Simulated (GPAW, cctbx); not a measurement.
# HfPbO3: deformation density and structure factors from DFT

Aim: compute the bonding part of the density of HfPbO3, find which reflections carry it, and see how it biases an ordinary refinement.

The structure was built from the perovskite structure type, with a starting volume within about 10 % of a database entry's, and then relaxed; it need not be the stable form. All numbers below are calculated.

## 1. Relax the structure

The density hangs on the geometry, so cell and atoms are relaxed first, with the symmetry held. The cutoff is set higher than for the density because stress converges slowly with plane waves.

Settings: GPAW 26.7.0, PBE, 900 eV, 4×4×4 k-points, Fermi–Dirac width 0.05 eV, BFGS to 0.03 eV/Å.

```text
cell
1.0
     4.227555245    0.000000000    0.000000000
     0.000000000    4.227555245    0.000000000
     0.000000000    0.000000000    4.227555245
Pb Hf O
1 1 3
Direct
0.000000000 0.000000000 0.000000000
0.500000000 0.500000000 0.500000000
0.000000000 0.500000000 0.500000000
0.500000000 0.000000000 0.500000000
0.500000000 0.500000000 0.000000000
```

```console
$ OMP_NUM_THREADS=1 mpirun -n 4 gpaw python run.py > gpaw.log
```

```text
BFGS:    0      -39.240194        0.584969
BFGS:    1      -39.253985        0.517406
BFGS:    2      -39.301101        0.034274
BFGS:    3      -39.301286        0.001581
cell  4.1701 4.1701 4.1701  90.00 90.00 90.00
volume 72.519 A^3, largest force 0.000 eV/A, largest stress 0.02 GPa
```

After 3 steps the volume has changed by -4.0 % and the energy by -0.061 eV; the largest stress left is 0.02 GPa. It took 28 s on 4 cores of Arm Neoverse V2 (shared host), peak memory 0.9 GiB.

Relaxed structure: Pm-3m (no. 221), a = 4.1701 Å, b = 4.1701 Å, c = 4.1701 Å, α = 90.00°, β = 90.00°, γ = 90.00°.

| atom | mult. | x | y | z |
| --- | --- | --- | --- | --- |
| Pb1 | 1 | 0 | 0 | 0 |
| Hf1 | 1 | 1/2 | 1/2 | 1/2 |
| O1 | 3 | 0 | 1/2 | 1/2 |

## 2. Density and charge transfer

X-rays see the whole electron density, so the PAW density is rebuilt with its core regions. Subtracting spherical free atoms from the same code cancels the cores and leaves the deformation density Δρ, the part due to bonding.

Settings: PBE, 550 eV, 5×5×5 k-points, Fermi–Dirac width 0.05 eV; primitive cell of 5 atoms.

```console
$ OMP_NUM_THREADS=1 mpirun -n 4 gpaw python run.py > gpaw.log
```

```text
|iter:   1|       0s |  -45.134472 | -0.12 |       |
|iter:   2|       1s |  -43.281874 | -1.29 | -0.86 |
|iter:   3|       1s |  -38.792494 | -0.32 | -0.92 |
...
|iter:   7|       2s |  -38.739528c| -5.42 | -3.03 |
|iter:   8|       3s |  -38.739529c| -6.74 | -3.94 |
|iter:   9|       3s |  -38.739529c| -7.94c| -4.44c|
```

```text
grid (48, 48, 48)  electrons 178.000  moved by bonding 1.580 e
deformation density beyond 0.5 A of the nuclei: max 0.311, min -0.127 e/A^3
atom        x       y       z   Voronoi charge  moment
Pb1    0.0000  0.0000  0.0000      0.578       0.00
Hf2    0.5000  0.5000  0.5000      0.483       0.00
O 3    0.0000  0.5000  0.5000     -0.354       0.00
O 4    0.5000  0.0000  0.5000     -0.354       0.00
O 5    0.5000  0.5000  0.0000     -0.354       0.00
mean inner potential of superposed free atoms 21.315 V
total magnetic moment 0.000 muB
```

Deformation density in a plane through the shortest contact of the Hf atom at the origin, in 0.01 e/Å³ (clipped at ±99); x from -1.6 to 3.7 Å, y from 2.4 down to -2.4 Å:

```text
 -2   0   5  13   .   .  14   6   0  -2  -3  -3  -2   0   6  14
 -2   0   6  10   .   .   9   6   0  -2  -3  -3  -2   0   6   7
 -2  -1   4  12  27  27  14   5  -1  -2  -2  -2  -2   0   5  15
 -1  -2  -2   4  12  13   5  -1  -2  -1   0   0  -1  -2  -1   5
  6   0  -6  -8  -1   0  -8  -7   0   6   6   6   5  -1  -7  -8
 19  10  -5  -3   .   .  -3  -5   9  19   .   .  18   7  -6  -2
 30  16   1   6   .   .   6   1  15  31   .   .  31  14   1   5
 19  10  -5  -3   .   .  -3  -5   9  19   .   .  18   7  -6  -2
  6   0  -6  -8  -1   0  -8  -7   0   6   6   6   5  -1  -7  -8
 -1  -2  -2   4  12  13   5  -1  -2  -1   0   0  -1  -2  -1   5
 -2  -1   4  12  27  27  14   5  -1  -2  -2  -2  -2   0   5  15
 -2   0   6  10   .   .   9   6   0  -2  -3  -3  -2   0   6   7
 -2   0   5  13   .   .  14   6   0  -2  -3  -3  -2   0   6  14
```

Atoms in or within 0.15 Å of the plane: Hf (0.0, 0.0), O (2.1, 0.0), O (0.0, 2.1), O (0.0, -2.1) Å. Dots mark points within about 0.45 Å of a nucleus; large values next to them are atomic features.

O gains most (-0.35 e) and Pb loses most (+0.58 e); O is the most electronegative element, but the order of the others doesn't follow electronegativity. Such charges fall far short of formal ones, since overlapping free atoms already put density on their neighbours. Along the shortest contact from the Hf atom at the map's origin, Hf–O at 2.09 Å, Δρ is +0.06 e/Å³ at the midpoint and highest, +0.31, 1.54 Å from Hf (points within 0.5 Å of a nucleus left out): little sits at the middle, as in a polar contact, whose build-up shifts to the more electronegative atom. At the midpoints of other shortest contacts it is -0.02 (Pb–O, 2.95 Å) and -0.03 (O–O, 2.95 Å) e/Å³. Point values carry grid noise of about 0.01 e/Å³. The run needed 9 iterations, 7.4 s.

## 3. Structure factors

The Fourier components of Δρ, added to those of the free atoms, give the static X-ray structure factors; the Mott–Bethe relation turns them into the Fourier components V of the potential that fast electrons feel.

```text
static structure factors of the conventional cell: F in electrons, V (Mott-Bethe) in volts
   h  k  l      d  |F| table  |F| free   |F| DFT   change   |V| free  |V| DFT  change %
   0  1  0  4.1701     2.718     2.684     2.267   -0.417     0.752    0.294    -61.0
   0  1  1  2.9487   128.831   128.797   128.338   -0.459     9.454    9.706      2.7
   1  1  1  2.4076    25.053    25.006    25.979    0.973     3.295    2.939    -10.8
   0  2  0  2.0850   139.388   139.162   139.904    0.741    10.672   10.468     -1.9
   0  2  1  1.8649     3.344     3.488     3.388   -0.100     0.327    0.305     -6.7
   1  2  1  1.7024   112.513   112.386   112.349   -0.037     6.158    6.164      0.1
   0  2  2  1.4744   121.221   121.096   121.197    0.101     7.818    7.804     -0.2
   0  3  0  1.3900     3.904     3.976     3.652   -0.324     0.241    0.202    -16.4
   1  2  2  1.3900     3.904     3.976     4.064    0.088     0.241    0.252      4.5
   0  3  1  1.3187   101.943   101.839   102.052    0.214     4.854    4.830     -0.5
   1  3  1  1.2573    16.215    16.285    16.177   -0.109     1.770    1.781      0.6
   2  2  2  1.2038   109.286   109.225   109.147   -0.078     6.299    6.307      0.1
   0  3  2  1.1566     4.260     4.284     4.180   -0.104     0.193    0.184     -4.5
   1  3  2  1.1145    94.108    94.008    94.013    0.005     4.082    4.082     -0.0
```

The largest X-ray change is +0.97 e on 111, 3.9 % of |F|. For electrons V goes as (Z − F)/g², so a change of F counts against Z − F, which is small at low angle and wherever the atoms' terms cancel: |V| of 010 moves by -61.0 % (0.75 to 0.29 V) against -15.5 % in |F|. These compare absolute values; so weak a component may also change sign. The last three rows change by 0.10 e or less, against 0.97 e at the top: the effect is concentrated at low angle. The tabulated Hartree–Fock atoms differ from the free DFT atoms by up to 0.23 e, so the choice of reference atom matters too.

## 4. The functional ladder

The same geometry is run with other functionals, to see whether the bonding signal is larger than the spread between approximations. Free atoms are LDA for LDA and PBE otherwise. Any other changed setting is in the row's label.

```
 run  ΔF 111 (e)  ΔF 020 (e)  ΔF 011 (e)  q(O) (e)  moved (e)   time
 PBE      +0.973      +0.741      -0.459    -0.354      1.580  7.4 s
 LDA      +0.913      +0.684      -0.452    -0.345      1.504  6.8 s
RPBE      +1.004      +0.774      -0.459    -0.358      1.628  7.3 s
```

At the base's settings ΔF(111) spans +0.913 to +1.004 e, a spread of 9 % of the PBE value; over the three listed reflections the spread is at most 12 %, so sign and size hold across the functionals. Times are from shared hosts.

## 5. Refining ordinary atoms against data with bonding

Routine crystallography fits spherical atoms. To see the bias, intensities are simulated from tabulated atoms plus the DFT change ΔF, so that bonding alone can misfit (2468 reflections of the full sphere, merged to the counts below, to 0.5 Å, 1.5 % proportional noise plus counting noise, assumed isotropic U as listed, Δρ smeared by the mean U) and refined with cctbx over different ranges.

```
                    range  data      R1  GooF  U Pb1 (true 0.0043)  U Hf1 (true 0.0045)  U O1 (true 0.0094)  largest shift (Å)  Δρ max, min (e/Å³)
                 all data    90  0.0027  1.44               0.0043               0.0045              0.0095             0.0000         0.30, -0.37
 low resolution, d > 0.84    24  0.0031  2.30               0.0045               0.0046              0.0097             0.0000         0.27, -0.17
     high order, d < 0.75    57  0.0021  0.92               0.0043               0.0045              0.0094             0.0000         0.20, -0.15
occupancies free, d > 0.7    39  0.0027  1.72               0.0043               0.0046              0.0110             0.0000         0.23, -0.20
```

With all data GooF is 1.44, so the misfit of spherical atoms stands above the noise; the top residual peak lies 0.48 Å from O and 1.60 Å from Hf. No U is off by more than 3 s.u. at low resolution. Symmetry fixes every coordinate, so the shifts are zero by construction. With Pb1 held at 1 and the scale free, the other occupancies refine to Hf1 1.000(0.001) and O1 1.035(0.010), on sites that are all full: they absorb part of the misfit, and only ratios to the fixed site mean anything.

## 6. Answer

Bonding moves 1.58 e in the primitive cell of HfPbO3 and changes the structure factors of the conventional cell in the table above by at most 0.97 e (111, 3.9 %), and among reflections above 2 % of the strongest by up to 8.1 % (030). The shortest bond, Hf–O, has Δρ = +0.06 e/Å³ at its midpoint, low for a shared bond; with the charge transfer this is a polar contact. At the base's settings ΔF(111) spans +0.913 to +1.004 e, a spread of 9 % of the PBE value; over the three listed reflections the spread is at most 12 %, so sign and size hold across the functionals. With all data GooF is 1.44, so the misfit of spherical atoms stands above the noise. Limits: static density, frozen cores, no spin–orbit coupling.

[Outputs are excerpts: Python notices, other lines and further rows are left out; steps that failed or that the build refused (PBEsol, TPSS) are not shown.]

[Logs are printed without paths, hosts, clocks, repeated set-up lines and the standing remarks that a program may print on its own settings, such as how far it seeks lower states.]
